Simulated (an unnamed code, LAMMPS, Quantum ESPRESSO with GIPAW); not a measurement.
# Melt-quench, DFT and GIPAW on a model silicon aluminium oxynitride glass, part 2 of 3

LAMMPS, the unnamed code and Quantum ESPRESSO with GIPAW; PBE.

So far: A classical quench; Relaxing the model.

### 3. Electric field gradients

Quadrupolar couplings follow from the ground-state density, with its shape near the nuclei restored by PAW, so they come from a single point.

This step: DFT, PBE, plane waves, default PAW files, scalar-relativistic, field gradients, on the relaxed atoms.

input.yaml

```yaml
crystal:
  lattice:
    - [6.90282982, 0.0, 0.0]
    - [0.0, 6.90282982, 0.0]
    - [0.0, 0.0, 6.90282982]
  atoms:
    - { symbol: Si, position: [0.1663875, 0.47091741, 0.21097917] }
    - { symbol: Si, position: [0.78354367, 0.88985282, 0.21270528] }
    - { symbol: Si, position: [0.88730939, 0.22639208, 0.95429688] }
    - { symbol: Si, position: [0.94379572, 0.63552248, 0.56162263] }
    - { symbol: Si, position: [0.47842928, 0.16986101, 0.09999008] }
    - { symbol: Si, position: [0.02650749, 0.98590103, 0.59387533] }
    - { symbol: Al, position: [0.25904467, 0.79498306, 0.92880405] }
    - { symbol: Al, position: [0.64412011, 0.55562169, 0.90145027] }
    - { symbol: Ca, position: [0.41076323, 0.76863166, 0.4529942] }
    - { symbol: Ca, position: [0.26745126, 0.32036703, 0.71527289] }
    - { symbol: O, position: [0.93905298, 0.16101296, 0.72321587] }
    - { symbol: O, position: [0.92316947, 0.02145786, 0.0773814] }
    - { symbol: O, position: [0.75778373, 0.55201083, 0.67030881] }
    - { symbol: O, position: [0.36525508, 0.33157937, 0.22975535] }
    - { symbol: O, position: [0.58143819, 0.01676107, 0.25713622] }
    - { symbol: O, position: [0.33959863, 0.04044997, 0.95296442] }
    - { symbol: O, position: [0.24667914, 0.69718231, 0.16327628] }
    - { symbol: O, position: [0.71088148, 0.69440737, 0.10769077] }
    - { symbol: O, position: [0.05875196, 0.78676713, 0.74248335] }
    - { symbol: O, position: [0.41686452, 0.63784427, 0.79962109] }
    - { symbol: O, position: [0.24138913, 0.03907907, 0.52522171] }
    - { symbol: "N", position: [0.8793474, 0.85278949, 0.44034101] }
    - { symbol: "N", position: [0.64618971, 0.29137131, 0.96427418] }
    - { symbol: "N", position: [0.04742712, 0.39892382, 0.00889093] }
    - { symbol: "N", position: [0.10832013, 0.49608789, 0.4542708] }
  symmetry: { detect: false }
kpoints:
  mp_grid: { grid: [2, 2, 2] }
scf:
  occupations: { method: fixed }
hamiltonian:
  xc: pbe
  pseudopotentials: { kind: paw, frozen_core: stored }
output:
  forces: true
  stress: true
  efg:
    quadrupole_moments_barn: { Al: 0.1466, Ca: -0.0408, O: -0.02558, "N": 0.02044 }
```

Launch:

```bash
$ dft run input.yaml --threads 2 --pin off --max-ram 5120MiB --backend cpu --events-out ev --progress --plain --runs-dir out
```

What it wrote:

```text
[... set-up, SCF cycles and energies left out ...]
--- PAW observables at the nuclei: V_zz in 10²¹ V/m², potentials from the cell's mean, atoms counted from 1 ---
  atom   1  Si V_zz =    -4.953558   η = 0.1182   by run symmetry: not_imposed
            electrostatic potential = -1357.070995 V   contact ρ = none
  atom   2  Si V_zz =    +2.488359   η = 0.3960   by run symmetry: not_imposed
            electrostatic potential = -1356.275170 V   contact ρ = none
  atom   3  Si V_zz =    -4.867673   η = 0.7824   by run symmetry: not_imposed
            electrostatic potential = -1356.861334 V   contact ρ = none
  atom   4  Si V_zz =    +7.307957   η = 0.8785   by run symmetry: not_imposed
            electrostatic potential = -1356.630101 V   contact ρ = none
  atom   5  Si V_zz =    +2.053512   η = 0.6094   by run symmetry: not_imposed
            electrostatic potential = -1356.447795 V   contact ρ = none
  atom   6  Si V_zz =    +5.000864   η = 0.3955   by run symmetry: not_imposed
            electrostatic potential = -1356.326877 V   contact ρ = none
  atom   7  Al V_zz =    +2.818425   η = 0.2527   by run symmetry: not_imposed   C_q = +9.9907 MHz
            electrostatic potential = -1226.801570 V   contact ρ = none
  atom   8  Al V_zz =    +2.127755   η = 0.1615   by run symmetry: not_imposed   C_q = +7.5424 MHz
            electrostatic potential = -1227.356804 V   contact ρ = none
  atom   9  Ca V_zz =    +2.382662   η = 0.8373   by run symmetry: not_imposed   C_q = -2.3506 MHz
            electrostatic potential = -2212.512008 V   contact ρ = none
  atom  10  Ca V_zz =    +3.887763   η = 0.4485   by run symmetry: not_imposed   C_q = -3.8354 MHz
            electrostatic potential = -2213.212851 V   contact ρ = none
  atom  11  O  V_zz =    +9.118595   η = 0.0336   by run symmetry: not_imposed   C_q = -5.6400 MHz
            electrostatic potential = -620.145263 V   contact ρ = none
  atom  12  O  V_zz =    +8.223064   η = 0.4275   by run symmetry: not_imposed   C_q = -5.0861 MHz
            electrostatic potential = -620.407073 V   contact ρ = none
  atom  13  O  V_zz =    +6.361990   η = 0.6737   by run symmetry: not_imposed   C_q = -3.9350 MHz
            electrostatic potential = -621.062011 V   contact ρ = none
  atom  14  O  V_zz =    +8.647578   η = 0.3924   by run symmetry: not_imposed   C_q = -5.3487 MHz
            electrostatic potential = -620.808119 V   contact ρ = none
  atom  15  O  V_zz =    +7.469043   η = 0.7771   by run symmetry: not_imposed   C_q = -4.6198 MHz
            electrostatic potential = -620.093885 V   contact ρ = none
  atom  16  O  V_zz =    +7.844825   η = 0.4913   by run symmetry: not_imposed   C_q = -4.8522 MHz
            electrostatic potential = -620.695524 V   contact ρ = none
  atom  17  O  V_zz =    +5.403489   η = 0.8077   by run symmetry: not_imposed   C_q = -3.3422 MHz
            electrostatic potential = -621.035612 V   contact ρ = none
  atom  18  O  V_zz =    +7.783006   η = 0.3712   by run symmetry: not_imposed   C_q = -4.8140 MHz
            electrostatic potential = -620.799092 V   contact ρ = none
  atom  19  O  V_zz =    -8.097861   η = 0.3897   by run symmetry: not_imposed   C_q = +5.0087 MHz
            electrostatic potential = -619.548167 V   contact ρ = none
  atom  20  O  V_zz =    -2.695698   η = 0.9982   by run symmetry: not_imposed   C_q = +1.6673 MHz
            electrostatic potential = -621.021380 V   contact ρ = none
  atom  21  O  V_zz =    +4.680174   η = 0.4069   by run symmetry: not_imposed   C_q = -2.8948 MHz
            electrostatic potential = -621.349805 V   contact ρ = none
  atom  22  N  V_zz =    -4.597648   η = 0.3207   by run symmetry: not_imposed   C_q = -2.2723 MHz
            electrostatic potential = -512.579399 V   contact ρ = none
  atom  23  N  V_zz =    -3.998579   η = 0.4549   by run symmetry: not_imposed   C_q = -1.9762 MHz
            electrostatic potential = -513.483948 V   contact ρ = none
  atom  24  N  V_zz =    +3.220061   η = 0.9906   by run symmetry: not_imposed   C_q = +1.5915 MHz
            electrostatic potential = -514.221316 V   contact ρ = none
  atom  25  N  V_zz =    -3.451459   η = 0.9208   by run symmetry: not_imposed   C_q = -1.7058 MHz
            electrostatic potential = -513.744689 V   contact ρ = none
```

The job ended after 10 s (2 threads of Intel Xeon at 2.30GHz, shared host; peak memory 0.77 GiB; 15 s of CPU time).

The largest coupling is 10.0 MHz, on Al7 (Al[4]).

### 4. The SCF step for GIPAW

The magnetic response is built on the occupied wave functions of its own program, converged tightly since errors pass straight into the currents. One k-point at (¼, ¼, ¼) stands for the zone, which converges faster than Γ at the same cost.

A patched development version of Quantum ESPRESSO. The PAW files were made with ld1.x from the pslibrary 1.0.0 recipes, with GIPAW reconstruction switched on.

scf.in

```
&control
  calculation = 'scf'
  prefix = 'x'
  outdir = './tmp/'
  pseudo_dir = './'
/
&system
  ibrav = 0
  nat = 25
  ntyp = 5
  ecutwfc = 50
  ecutrho = 340
  nbnd = 68
  nosym = .true.
/
&electrons
  conv_thr = 1.0d-09
  mixing_beta = 0.7
  electron_maxstep = 100
/
ATOMIC_SPECIES
  Si 28.085 Si.pbe-n-kjpaw_psl.1.0.0-gipaw.UPF
  Al 26.982 Al.pbe-n-kjpaw_psl.1.0.0-gipaw.UPF
  Ca 40.078 Ca.pbe-spn-kjpaw_psl.1.0.0-gipaw.UPF
  O 15.999 O.pbe-n-kjpaw_psl.1.0.0-gipaw.UPF
  N 14.007 N.pbe-n-kjpaw_psl.1.0.0-gipaw.UPF
CELL_PARAMETERS angstrom
  6.90282982 0.00000000 -0.00000000
  0.00000000 6.90282982 -0.00000000
  -0.00000000 -0.00000000 6.90282982
ATOMIC_POSITIONS crystal
  Si 0.16638750 0.47091741 0.21097917
  Si 0.78354367 0.88985282 0.21270528
  Si 0.88730939 0.22639208 0.95429688
  Si 0.94379572 0.63552248 0.56162263
  Si 0.47842928 0.16986101 0.09999008
  Si 0.02650749 0.98590103 0.59387533
  Al 0.25904467 0.79498306 0.92880405
  Al 0.64412011 0.55562169 0.90145027
  Ca 0.41076323 0.76863166 0.45299420
  Ca 0.26745126 0.32036703 0.71527289
  O 0.93905298 0.16101296 0.72321587
  O 0.92316947 0.02145786 0.07738140
  O 0.75778373 0.55201083 0.67030881
  O 0.36525508 0.33157937 0.22975535
  O 0.58143819 0.01676107 0.25713622
  O 0.33959863 0.04044997 0.95296442
  O 0.24667914 0.69718231 0.16327628
  O 0.71088148 0.69440737 0.10769077
  O 0.05875196 0.78676713 0.74248335
  O 0.41686452 0.63784427 0.79962109
  O 0.24138913 0.03907907 0.52522171
  N 0.87934740 0.85278949 0.44034101
  N 0.64618971 0.29137131 0.96427418
  N 0.04742712 0.39892382 0.00889093
  N 0.10832013 0.49608789 0.45427080
K_POINTS crystal
  1
  0.25 0.25 0.25 1
```

Launch:

```bash
$ mpirun -np 4 pw.x -in scf.in > scf.out
```

What it wrote:

```text
WARNING: with nosym the typed k points are used as they stand, and they do not fill a uniform mesh. If they are an irreducible set, use K_POINTS automatic, or type the whole mesh

     bravais-lattice index     =            0
     lattice parameter (alat)  =      13.0445  a.u.
     unit-cell volume          =    2219.6173 (a.u.)^3
     number of atoms/cell      =           25
     number of atomic types    =            5
     number of electrons       =       136.00
     number of Kohn-Sham states=           68
     kinetic-energy cutoff     =      50.0000  Ry
     charge density cutoff     =     340.0000  Ry
     scf convergence threshold =      1.0E-09
     mixing beta               =       0.7000
     number of iterations used =            8  plain     mixing
     Exchange-correlation= SLA-PW-PBX-PBC
                           (   1   4   3   4   0   0   0)
[...]
Si                4.00    28.08500     Si( 1.00)
     Al                3.00    26.98200     Al( 1.00)
     Ca               10.00    40.07800     Ca( 1.00)
     O                 6.00    15.99900     O ( 1.00)
     N                 5.00    14.00700     N ( 1.00)

     No symmetry found
[...]
number of k points=     1
[...]
Dense  grid:   234681 G-vectors     FFT dimensions: (  80,  80,  80)

     Smooth grid:   106143 G-vectors     FFT dimensions: (  60,  60,  60)

     Check: negative core charge=   -0.000003

     Initial potential from superposition of free atoms

     starting charge     135.9823, renormalised to     136.0000
     Starting wfcs are  108 randomized atomic wfcs

     Self-consistent Calculation

     iteration #  1     ecut=    50.00 Ry     beta= 0.70
     Davidson diagonalization with overlap
     ethr =  1.00E-02,  avg # of iterations =  2.0

     total energy              =   -1195.00670265 Ry
     estimated scf accuracy    <       8.53967461 Ry

     iteration #  2     ecut=    50.00 Ry     beta= 0.70
     Davidson diagonalization with overlap
     ethr =  6.28E-03,  avg # of iterations =  6.0

     total energy              =   -1199.31798115 Ry
     estimated scf accuracy    <       3.27305754 Ry

     iteration #  3     ecut=    50.00 Ry     beta= 0.70
     Davidson diagonalization with overlap
     ethr =  2.41E-03,  avg # of iterations =  5.0

     total energy              =   -1199.97515261 Ry
     estimated scf accuracy    <       0.95321340 Ry

     iteration #  4     ecut=    50.00 Ry     beta= 0.70
     Davidson diagonalization with overlap
     ethr =  7.01E-04,  avg # of iterations =  5.0

     total energy              =   -1199.96293725 Ry
     estimated scf accuracy    <       0.41534681 Ry

     iteration #  5     ecut=    50.00 Ry     beta= 0.70
     Davidson diagonalization with overlap
     ethr =  3.05E-04,  avg # of iterations =  5.0

     total energy              =   -1200.19575467 Ry
     estimated scf accuracy    <       0.07895879 Ry

     iteration #  6     ecut=    50.00 Ry     beta= 0.70
     Davidson diagonalization with overlap
     ethr =  5.81E-05,  avg # of iterations =  3.0

     total energy              =   -1200.20645071 Ry
     estimated scf accuracy    <       0.03981989 Ry

[...]
total energy              =   -1200.22448178 Ry
[...]
iteration # 22     ecut=    50.00 Ry     beta= 0.70
     Davidson diagonalization with overlap
     ethr =  4.36E-12,  avg # of iterations =  5.0

     total energy              =   -1200.22448178 Ry
     estimated scf accuracy    <          5.6E-09 Ry

     iteration # 23     ecut=    50.00 Ry     beta= 0.70
     Davidson diagonalization with overlap
     ethr =  4.13E-12,  avg # of iterations =  2.0

     total energy              =   -1200.22448178 Ry
     estimated scf accuracy    <          1.6E-09 Ry

     iteration # 24     ecut=    50.00 Ry     beta= 0.70
     Davidson diagonalization with overlap
     ethr =  1.15E-12,  avg # of iterations =  7.0

     End of self-consistent calculation
     [one-electron energies left out]

!    total energy              =   -1200.22448178 Ry
     total all-electron energy =     -9269.638188 Ry
     estimated scf accuracy    <          5.1E-10 Ry

     The total energy is the sum of the following terms:
     one-electron contribution =    -282.40216982 Ry
     hartree contribution      =     216.94906329 Ry
     xc contribution           =    -174.33222394 Ry
     ewald contribution        =    -420.48189654 Ry
     one-center paw contrib.   =    -539.95725477 Ry

     convergence has been achieved in  24 iterations
[...]
JOB DONE.
```

[end of part 2 of 3]

[Banner, clock, file and message-heading lines were taken out of the pw.x and gipaw.x logs.]

[Logs are printed without paths, hosts, clocks, repeated set-up lines and the standing remarks that a program may print on its own settings, such as how far it seeks lower states.]

[Hosts, paths, dates, database ids (printed as entryN), source tags and the programs' standing remarks are cut or masked in the printed files.]

[Where a shifted k mesh is named, it is that of the shielding runs; field gradients and relaxations by the unnamed code can have run on the unshifted mesh.]

[This study's Quantum ESPRESSO runs used a patched development version (8.0dev).]
